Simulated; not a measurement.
Records of electronic-structure calculations.

### SrO(001) slab, 2 layers: from the cell to its phonons

The cell holds 4 atoms: 2 O and 2 Sr. Its edges and angles: a = 3.535 Å, b = 3.535 Å, c = 28.960 Å, α = 90.0°, β = 90.0°, γ = 90.0°. Vacuum lies along c.

```yaml
method: DFT PBEsol, scalar-relativistic, plane waves, PAW; PAW set soft_1
program: unnamed code
settings_of_one_run: cutoff 420 eV, 8×8×1 k-mesh, 4×4×1 q-mesh, fixed occupations, PAW set soft 1
cost: 4 runs, 6.1 min in all on 8 threads of Intel Xeon at 2.70GHz, shared host (the runs of this entry)
notes: Values taken over the cell’s volume include its vacuum. The program’s warnings: phonon interpolation lacks dipole term, symmetry narrowed by fft grid and vibrations at or below zero. In a sheet or slab the interpolated bending branch near Γ is rough, since the rotational sum rule isn’t imposed. The interpolation holds no dipole term, so the longitudinal optical branches lack the steep rise from Γ that a polar sheet shows. The PAW files were made for PBE and serve the other functionals too. The starting cell was built on a prototype and not taken from a measurement. These are harmonic frequencies at zero temperature: anharmonic shifts, linewidths and thermal expansion are left out.
space_group_within_0p01_a: P4/nmm
area_per_atom: 3.12 Å²
gap_on_the_k_mesh: 2.16 eV
highest_optical_mode_at_the_zone_centre_no_lo_to_term: 413 cm⁻¹
lowest_optical_zone_centre_mode: 108 cm⁻¹
largest_born_charge_third_of_the_trace: -1.85 e
lowest_mode_on_the_q_mesh_acoustic_modes_at_gamma_apart: 50.4 cm⁻¹
highest_frequency_on_the_path_or_at_a_solved_wavevector: 475 cm⁻¹
zero_point_energy_per_atom: 41.9 meV
heat_capacity_at_300_k: 22.2 J/(mol atoms K)
vibrational_entropy_at_300_k: 27.8 J/(mol atoms K)
imaginary_modes_on_the_4x4x1_q_mesh: none
```

No mode is imaginary at the 6 irreducible wavevectors solved, but between them the interpolated path dips to 3.7i cm⁻¹, so stability is not settled. Without the field, the optical modes at Γ span 108 to 413 cm⁻¹.

[Logs are printed without paths, hosts, clocks, repeated set-up lines and the standing remarks that a program may print on its own settings, such as how far it seeks lower states.]

[Hosts, paths, dates, database ids (printed as entryN), source tags and the programs' standing remarks are cut or masked in the printed files.]
